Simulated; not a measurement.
**GaN (honeycomb multilayer): a band-gap study from PBE to G0W0 at the band limit**

Aim: a best estimate of the quasiparticle gap of GaN (honeycomb multilayer), with each correction and its cost laid out.

Program: an electronic-structure code. Level of theory: density functionals, hybrids, G0W0, plane waves, PAW. Results are calculated unless marked as measured.

### Step 1. Set-up

The cell holds 4 atoms: 2 Ga and 2 N. Cell: a = 3.267 Å, b = 3.267 Å, c = 28.100 Å, α = 90.0°, β = 90.0°, γ = 120.0°. Regions: layer 1 (GaN-hc), 2 atoms (1 Ga and 1 N); layer 2 (GaN-hc), 2 atoms (1 Ga and 1 N). Vacuum lies along c.

The structure was relaxed with PBE-D3(BJ). The runs that relaxed it are not among those shown. The Coulomb interaction is cut off across the vacuum.

### Step 2. PBE bands

The cheap functional maps the bands first; the places of the edges decide which points the dearer methods must see.

This step: DFT, PBE, plane waves, PAW; PAW set soft_1.

Input file input.yaml:

```yaml
crystal:
  lattice:
    - [3.2666589808, 0.0, 0.0]
    - [-1.6333294904, 2.8290096629, 0.0]
    - [0.0, 0.0, 28.1]
  atoms:
    - { symbol: Ga, position: [0.3333333333, 0.6666666667, 0.4589576017] }
    - { symbol: "N", position: [0.6666666667, 0.3333333333, 0.456421385] }
    - { symbol: Ga, position: [0.6666666667, 0.3333333333, 0.5410423983] }
    - { symbol: "N", position: [0.3333333333, 0.6666666667, 0.543578615] }
  periodic: [true, true, false]
kpoints:
  mp_grid: { grid: [6, 6, 1] }
  band_path:
    path:
      - [0, 0, 0]
      - [0.5, 0, 0]
      - [0.3333333333333, 0.3333333333333, 0]
      - [0, 0, 0]
    npoints: 10
hamiltonian:
  xc: pbe
  pseudopotentials: { kind: paw, paw: { folder: soft_1 } }
scf:
  occupations: { method: fermi_dirac, width: 0.02 }
  n_extra_bands: 5
output:
  eigenvalues: true
  write_density: true
  write_potential: true
  elf: true
  volumetric_format: npy
```

Started as:

```
$ dft run input.yaml --threads 4 --pin off --max-ram 17510MiB --backend cpu --events-out ev --progress --plain --runs-dir out
```

Numbers of over 12 decimals in the logs are rounded to 6 here.

What it wrote:

```text
scf.n_extra_bands = 5 over 18 filled bands (N_el = 36.0): the run solves 23 bands
Engine: dft, aarch64-unknown-linux-gnu
Pseudopotentials: kind: paw
Pseudopotential: Ga, paw, valence charge 13, recommended cutoff 420 eV (normal), soft_1/Ga.paw
Pseudopotential: N, paw, valence charge 5, recommended cutoff 420 eV (normal), soft_1/N.paw
Functional definition: PBE
  parameter kappa = 0.804
  parameter beta = 0.066725
  exchange = pbe_x(kappa = kappa, mu = beta*pi^2/3)
  correlation = pbe_c(beta = beta)
Crystal: 4 atoms, lattice volume = 259.684 Å³
Basis set: ecut = 420 eV, 5169 PW (Γ)
Bands: 23, of which v1, the nominal top of the filled ones, is band 18 counted from 1 (17 counted from 0)
Symmetry: 12 space group operations
Space group: P-3m1 (ITA 164), of the structure as read, at distance tolerance 6.4e-5 Å
k-points: 7 of 36
Non-local potential: Ga, projectors of the file, l = 0: 2, l = 1: 2, l = 2: 3, l = 3: 1
Non-local potential: N, projectors of the file, l = 0: 2, l = 1: 2, l = 2: 1
PAW form: soft (Blöchl's): semilocal exchange-correlation on the pseudo side does not see the compensation charge
PAW one-centre angular grid: Ga, 590 points (default); XC on 64 Gauss nodes
PAW one-centre angular grid: N, 110 points (default); XC on 64 Gauss nodes
Initial density: superposition of atomic densities (neutral atoms: chi_scale 0, normalization atom)
Initial wavefunctions: pseudopotential atomic-orbital guess
Functional: x = pbe(κ = 0.804, μ = 0.219515), c = pbe(β = 0.066725)
SCF iter   1: F=—  HF=-8339.372227 eV  |F-HF|=—  |Δ(HF+E_count)|=         —  Δρ=7.25e-2  dr2=1.67e1  ethr=3.10e-3  ⟨swp⟩=10.1  Hψ=1036  notcnv=0
preconditioner: auto → none  [insulator: Δε(μ)=3.920 eV  Ē_g=15.917 eV  σ=0.020 eV  W_gap=1.00  n_scr=16 (ndim 8)  ℏωp=13.8 eV  f_vac=0.756  D(μ)=0.00/eV (n_scr^D=0)  ε∞_Penn≈1.8]
SCF iter   2: F=—  HF=-8336.012610 eV  |F-HF|=—  |Δ(HF+E_count)|=    3.36e0  Δρ=4.93e-2  dr2=5.14e0  ethr=3.10e-3  ⟨swp⟩=4.3  Hψ=473  notcnv=0  defer=7
SCF iter   3: F=—  HF=-8334.674030 eV  |F-HF|=—  |Δ(HF+E_count)|=    1.34e0  Δρ=1.19e-2  dr2=1.96e-1  ethr=3.10e-3  ⟨swp⟩=3.4  Hψ=426  notcnv=0  defer=7
SCF iter   4: F=—  HF=-8334.710954 eV  |F-HF|=—  |Δ(HF+E_count)|=   3.69e-2  Δρ=4.20e-3  dr2=1.51e-1  ethr=5.44e-4  ⟨swp⟩=5.3  Hψ=472  notcnv=0  defer=7
SCF iter   5: F=—  HF=-8334.661856 eV  |F-HF|=—  |Δ(HF+E_count)|=   4.91e-2  Δρ=1.25e-3  dr2=7.23e-3  ethr=4.19e-4  ⟨swp⟩=4.6  Hψ=404  notcnv=0  defer=7
SCF iter   6: F=—  HF=-8334.659767 eV  |F-HF|=—  |Δ(HF+E_count)|=   2.09e-3  Δρ=3.93e-4  dr2=4.12e-4  ethr=2.01e-5  ⟨swp⟩=3.7  Hψ=406  notcnv=0  defer=7
SCF iter   7: F=—  HF=-8334.659844 eV  |F-HF|=—  |Δ(HF+E_count)|=   7.62e-5  Δρ=3.42e-4  dr2=5.97e-4  ethr=1.14e-6  ⟨swp⟩=3.6  Hψ=409  notcnv=0  defer=7
SCF iter   8: F=—  HF=-8334.659622 eV  |F-HF|=—  |Δ(HF+E_count)|=   2.21e-4  Δρ=4.75e-5  dr2=5.73e-6  ethr=1.14e-6  ⟨swp⟩=2.9  Hψ=317  notcnv=0  defer=7
SCF iter   9: F=—  HF=-8334.659625 eV  |F-HF|=—  |Δ(HF+E_count)|=   3.00e-6  Δρ=8.28e-6  dr2=2.61e-7  ethr=1.59e-8  ⟨swp⟩=3.0  Hψ=348  notcnv=0  defer=7
SCF iter  10: F=-8334.659625 eV  HF=-8334.659625 eV  |F-HF|=2.03e-9  |Δ(HF+E_count)|=   1.18e-7  Δρ=7.52e-7  dr2=1.53e-9  ethr=2.78e-10  ⟨swp⟩=15.6  Hψ=865  notcnv=0
SCF 1 converged in 10 iterations: F = -8334.659625 eV  dr2 = 1.53e-9
[...]
NSCF: frozen V_eff on 31 k-points
WARN: The output density's exchange-correlation potential varies sharply where the density is thin. Do not read a vacuum level from v_tot or v_xc, or from such a field of the output density. On a cell that repeats whose density bears no net charge and no dipole along the vacuum's axis use v_es (v_loc + v_h of the components); under efield.dipole_correction with no amplitude use v_es + v_field, which holds any externa [...]
SCF converged after 10 iterations
Free energy (F): -8334.659625 eV
Harris-Foulkes:  -8334.659625 eV  (|F-HF|=2.03e-9)
Internal energy: -8334.659625 eV  (E = F + TS)
E sigma→0 (E₀):  -8334.659625 eV
Fermi energy:    -4.322500 eV
--- Per-component energies (eV) ---
  E_band       = -547.223430
  E_kinetic    = 478.836558
  E_local      = -73914.500455  (includes V_loc(G=0)·N_el)
  E_nonlocal   = -110.378039
  E_hartree    = 37063.869965
  E_xc         = -243.336410
  E_vxc        = -259.951013  (∫ρ·V_xc dr)
  E_paw        = -4247.383656  (= ΣΔE_a)
  E_vpaw       = -868.970787  (= ΣTr[D̂ρ^β])
  E_aug_tail   = 0.001391  (compensation charges beyond the density's cutoff)
  E_ewald      = 32638.231022
  E_smearing   = -0.000000  (= −TS)
  E_closure    = 0.000000  (closes the sum)
  Σ components = -8334.659625   (vs F -8334.659625, Δ=0.00e0)
--- Band table (eV; the first three rows and the last of 7) ---
  k-point 0: bands = [... 14 lower, -6.2516, -6.2516, -5.6725, -5.6725, -3.2904, -1.6961 (-1.6960°), -0.5524 (-0.5553°), -0.2365, ... 1 higher]
  k-point 1: bands = [... 14 lower, -7.3363, -6.7954, -6.0793, -5.7244, -1.9285, -1.0085 (-1.0085°), 0.0929 (0.0891°), 0.3227, ... 1 higher]
  k-point 2: bands = [... 14 lower, -7.8029, -7.6975, -6.8247, -5.4283, -0.9581, -0.4908, 0.4890 (0.4891°), 1.4897, ... 1 higher]
  k-point 6: bands = [... 14 lower, -10.3622, -9.0111, -6.0216, -6.0216, 0.6992, 0.6992, 2.4330, 2.5477, ... 1 higher]
  ° read free of the cell's end (the report's vacuum.weakly_bound_levels)
```

Wall time 1.7 s (4 threads of Arm Neoverse V2, shared host); peak memory 0.52 GiB.

Reading the cycles: dr2 is the Hartree energy of the density residual (eV), the measure of convergence; HF is the Harris–Foulkes estimate of the energy, which meets the free energy F at convergence.

Numbers from this step:

* filled bands: 18
* gap: 2.041 eV
* valence top at: k = (0.200, 0.200, 0.000)
* conduction bottom at: Γ
* least direct gap: 2.382 eV
* cell height: 28.10 Å
* thickness between outer atoms: 2.449 Å
* ionisation potential (top face): 5.331 eV
* electron affinity (top face): 3.290 eV

The gap is indirect, with the least direct gap 0.34 eV higher.

The electronic bands at the labelled points (eV, zero at the top of the highest nominally filled band):

```
  point  band 15  band 16  band 17  band 18  band 19  band 20  band 21  band 22
      Γ    -0.92    -0.92    -0.34    -0.34     2.04     3.64     4.78     5.09
halfway    -2.77    -1.94    -1.13    -0.20     4.19     4.52     5.75     6.30
      M    -2.76    -1.84    -1.63    -0.28     4.04     5.33     6.26     6.30
halfway    -3.89    -2.81    -1.32    -0.28     4.98     6.19     6.61     7.11
      K    -5.03    -3.68    -0.69    -0.69     6.03     6.03     7.76     7.88
halfway    -2.84    -2.41    -1.74    -0.06     4.79     4.80     6.47     6.64
      Γ    -0.92    -0.92    -0.34    -0.34     2.04     3.64     4.78     5.09
```

Valence density in the ca plane at fractional y = 0.333, with atoms of N and Ga within 0.2 Å of it. It is the smooth field of the valence electrons, not physical close to the nuclei.

Values in e/Å³, 5 rows by 16 columns, each cell a mean:
```
 0  0  0  0  0  0  0  1  1  0  2  0  0  0  0  0
 0  0  0  0  0  0  0  1  3  1 18  1  0  0  0  0
 0  0  0  0  0  0  0  1  1  0  2  0  0  0  0  0
 0  0  0  0  0  0  0  0  0  0  0  0  0  0  0  0
 0  0  0  0  0  0  0  0  0  0  0  0  0  0  0  0
```
Columns run along c (16.0 Å, from fractional 0.17 to 0.74 of the cell), rows up along a (3.3 Å). Atoms in or near the plane, at fractional coordinates: N at (0.46, 0.67), Ga at (0.54, 0.67).

Electrostatic potential energy in the ca plane at fractional y = 0.333, with atoms of N and Ga within 0.2 Å of it. With pseudopotentials it is smooth inside the atoms' cores, unlike the true potential.

Ten even steps from '0' (-16 eV) to '9' (1 eV), each cell a mean:
```
99999999999999999999852477522225899999999999
99999999999999999999500056259951689999999999
99999999999999999999300036179981689999999999
99999999999999999999600057249952689999999999
99999999999999999999853477622236899999999999
99999999999999999998742357776678999999999999
99999999999999999988631257887789999999999999
99999999999999999998753467765578999999999999
```
Columns run along c (16.0 Å, from fractional 0.17 to 0.74 of the cell; values clipped at the 3rd and 97th percentile), rows up along a (3.3 Å). Atoms in or near the plane, at fractional coordinates: N at (0.46, 0.67), Ga at (0.54, 0.67).

### Step 3. PBE+SOC

The many-body steps leave out spin-orbit coupling, so its effect is taken from a two-component run, with twice the bands.

This step: DFT, PBE with spin-orbit coupling, plane waves, PAW; PAW set soft_1.

Input file input.yaml:

```yaml
crystal:
  lattice:
    - [3.2666589808, 0.0, 0.0]
    - [-1.6333294904, 2.8290096629, 0.0]
    - [0.0, 0.0, 28.1]
  atoms:
    - { symbol: Ga, position: [0.3333333333, 0.6666666667, 0.4589576017] }
    - { symbol: "N", position: [0.6666666667, 0.3333333333, 0.456421385] }
    - { symbol: Ga, position: [0.6666666667, 0.3333333333, 0.5410423983] }
    - { symbol: "N", position: [0.3333333333, 0.6666666667, 0.543578615] }
  periodic: [true, true, false]
kpoints:
  mp_grid: { grid: [6, 6, 1] }
  band_path:
    path:
      - [0.0, 0.0, 0.0]
      - [0.5, 0.0, 0.0]
      - [0.3333333333, 0.3333333333, 0.0]
      - [0.2, 0.2, 0.0]
    npoints: 1
hamiltonian:
  xc: pbe
  pseudopotentials: { kind: paw_fr, paw: { folder: soft_1 } }
scf:
  occupations: { method: fixed }
  n_extra_bands: 10
magnetization:
  noncollinear: true
  spin_orbit: true
output:
  eigenvalues: true
```

What it wrote:

```text
[...]
non-collinear run that drives no moment, with spin-orbit: no starting moment large enough to seed its density (crystal.atoms[].spin), no starting occupations that ask for one, no magnetisation constraint and no magnetic field, so the semilocal B_xc is pinned to zero
Crystal: 4 atoms, lattice volume = 259.684 Å³
Basis set: ecut = 420 eV, 5169 PW (Γ)
[...]
k-point 1: bands = [... 32 lower, -6.0804, -6.0804, -5.7248, -5.7248, -1.9290, -1.9290, -1.0090 (-1.0090°), -1.0090 (-1.0090°), ... 6 higher]
  k-point 2: bands = [... 32 lower, -6.8259, -6.8259, -5.4287, -5.4287, -0.9592, -0.9592, -0.4915, -0.4915, ... 6 higher]
  k-point 6: bands = [... 32 lower, -6.0253, -6.0253, -6.0188, -6.0188, 0.6957, 0.6957, 0.6988, 0.6988, ... 6 higher]
  ° read free of the cell's end (the report's vacuum.weakly_bound_levels)
[key lines of the parts left out:]
SCF converged after 8 iterations
Magnetization: |M| = 0.0000 μB,  M = (+0.0000, +0.0000, +0.0000) μB
Free energy (F): -8334.820066 eV
Fermi energy:    -5.395202 eV
```

Wall time 6 s (4 threads); peak memory 1 GiB.

Numbers from this step:

- gap: 2.041 eV
- valence top at: k = (0.200, 0.200, 0.000)
- conduction bottom at: Γ
- least direct gap: 2.379 eV
- ionisation potential (top face): 5.331 eV
- electron affinity (top face): 3.290 eV

The gap is that of PBE.

### Step 4. HSE06

HSE06 mixes in a quarter of exact exchange at short range. Exchange couples all pairs of k points, which makes a full band path dear, so levels are read on the mesh and at chosen points.

This step: DFT, HSE06, plane waves, PAW; PAW set soft_1.

Edit input.yaml of step 3 so:

```diff
@@ -21,11 +21,12 @@
 hamiltonian:
-  xc: pbe
-  pseudopotentials: { kind: paw_fr, paw: { folder: soft_1 } }
+  xc: hse06
+  pseudopotentials: { kind: paw, paw: { folder: soft_1 } }
 scf:
   occupations: { method: fixed }
-  n_extra_bands: 10
-magnetization:
-  noncollinear: true
-  spin_orbit: true
+  n_extra_bands: 5
 output:
   eigenvalues: true
+  write_density: true
+  write_potential: true
+  elf: true
+  volumetric_format: npy
```

What it wrote:

```text
[...]
davidson cushion auto → on  (no smearing: the cushion is to keep the highest requested band from converging to the state above it; pin scf.eigensolver.cushion to override)
Crystal: 4 atoms, lattice volume = 259.684 Å³
Basis set: ecut = 420 eV, 5169 PW (Γ)
Bands: 23, of which v1, the nominal top of the filled ones, is band 18 counted from 1 (17 counted from 0)
Symmetry: 12 space group operations
[...]
k-points: 7 of 36
[...]
k-point 0: bands = [... 14 lower, -6.9861, -6.9861, -6.3439, -6.3439, -2.7370, -1.0444, -0.2626, -0.0851, ... 1 higher]
  k-point 1: bands = [... 14 lower, -8.0654, -7.5620, -6.7739, -6.4182, -1.3966, -0.5122, 0.4918, 0.5790, ... 1 higher]
  k-point 2: bands = [... 14 lower, -8.6771, -8.5197, -7.5653, -6.1374, -0.3877, 0.1627, 1.0076, 1.9520, ... 1 higher]
  k-point 6: bands = [... 14 lower, -11.3640, -9.9152, -6.7776, -6.7776, 1.3837, 1.3837, 2.9943, 3.6256, ... 1 higher]
  the weakly bound empty levels are not read free of the cell's end (exact_exchange)
[key lines of the parts left out:]
Free energy (F): -8335.519721 eV
Fermi energy:    -6.092373 eV
```

Elapsed: 36 s, on 4 threads; peak memory 3 GiB.

This step gave:

```
gap                             : 3.300 eV
valence top at                  : k = (0.200, 0.200, 0.000)
conduction bottom at            : Γ
least direct gap                : 3.607 eV
ionisation potential (top face) : 6.037 eV
electron affinity (top face)    : 2.737 eV
```

The gap stands +1.26 eV against PBE.

### Step 5. G0W0, 6×6×1 mesh, 127 empty bands, screening to 36 eV, PAW set soft_1 files

Now the one-shot GW correction: screening in the RPA, then the self-energy of the levels asked for. This step takes PAW set soft_1 files.

This step: G0W0 on PBE, plane waves, PAW; PAW set soft_1.

Input file input.yaml:

```yaml
crystal:
  lattice:
    - [3.2666589808, 0.0, 0.0]
    - [-1.6333294904, 2.8290096629, 0.0]
    - [0.0, 0.0, 28.1]
  atoms:
    - { symbol: Ga, position: [0.3333333333, 0.6666666667, 0.4589576017] }
    - { symbol: "N", position: [0.6666666667, 0.3333333333, 0.456421385] }
    - { symbol: Ga, position: [0.6666666667, 0.3333333333, 0.5410423983] }
    - { symbol: "N", position: [0.3333333333, 0.6666666667, 0.543578615] }
  periodic: [true, true, false]
kpoints:
  mp_grid: { grid: [6, 6, 1] }
hamiltonian:
  xc: pbe
  pseudopotentials: { kind: paw, paw: { folder: soft_1 } }
scf:
  occupations: { method: fixed }
gw:
  n_empty_bands: 127
  ecut_chi: 36
  qp_bands: [v2, c2]
  qp_kpoints: band_edges
  screening: { model: contour_deformation }
```

What it wrote:

```text
[...]
Crystal: 4 atoms, lattice volume = 259.684 Å³
Basis set: ecut = 420 eV, 5169 PW (Γ)
Bands: 22, of which v1, the nominal top of the filled ones, is band 18 counted from 1 (17 counted from 0)
Symmetry: 12 space group operations
[...]
k-points: 7 of 36
[...]
1    20     -1.0086    -8.2774    -2.7735   -12.3029  0.7993     0.2869     0.2434  root
[...]
6    17     -6.0217   -21.1647     3.4777   -17.1520  0.7487    -6.5643    -6.5567  root
     6    18     -6.0217   -21.1647     3.4777   -17.1520  0.7487    -6.5643    -6.5567  root
     6    19      0.6991    -6.7948    -3.5682   -11.5710  0.7838     1.9536     1.9071  root
     6    20      0.6991    -6.7948    -3.5682   -11.5710  0.7838     1.9536     1.9071  root
[key lines of the parts left out:]
SCF converged after 11 iterations
Free energy (F): -8334.659625 eV
Fermi energy:    -5.394857 eV
```

It took 12 s on 4 threads; peak memory 0.76 GiB.

Numbers from this step:

- bands summed: 145
- plane waves in the screening matrix: 141
- G0W0 gap on the mesh: 3.601 eV
- k of the valence top: 0.1667, 0.1667, 0
- k of the conduction bottom: 0, 0, 0
- starting gap on the mesh: 2.104 eV
- least direct G0W0 gap on the computed points: 3.867 eV

The gap on the mesh goes from 2.10 eV to 3.60 eV, a correction of +1.50 eV. Between the two edge states, bare exchange in place of the xc potential would open the gap by 7.74 eV, and correlation takes back 6.24 eV. The start differs from the 2.04 eV found before because this mesh misses an edge.

(Part 1 of 2 ends here.)

[Paths, hosts, dates, memory and timing lines, banners, echoed tables and standing remarks are left out of the program output.]

[Logs are printed without paths, hosts, clocks, repeated set-up lines and the standing remarks that a program may print on its own settings, such as how far it seeks lower states.]

[Runs of the session that timed out or met a known fault of the program may be left out.]

[Cells called generated may have been cut or substituted from an entry of the Crystallography Open Database or the Materials Project.]

[Hosts, paths, dates, database ids (printed as entryN), source tags and the programs' standing remarks are cut or masked in the printed files.]
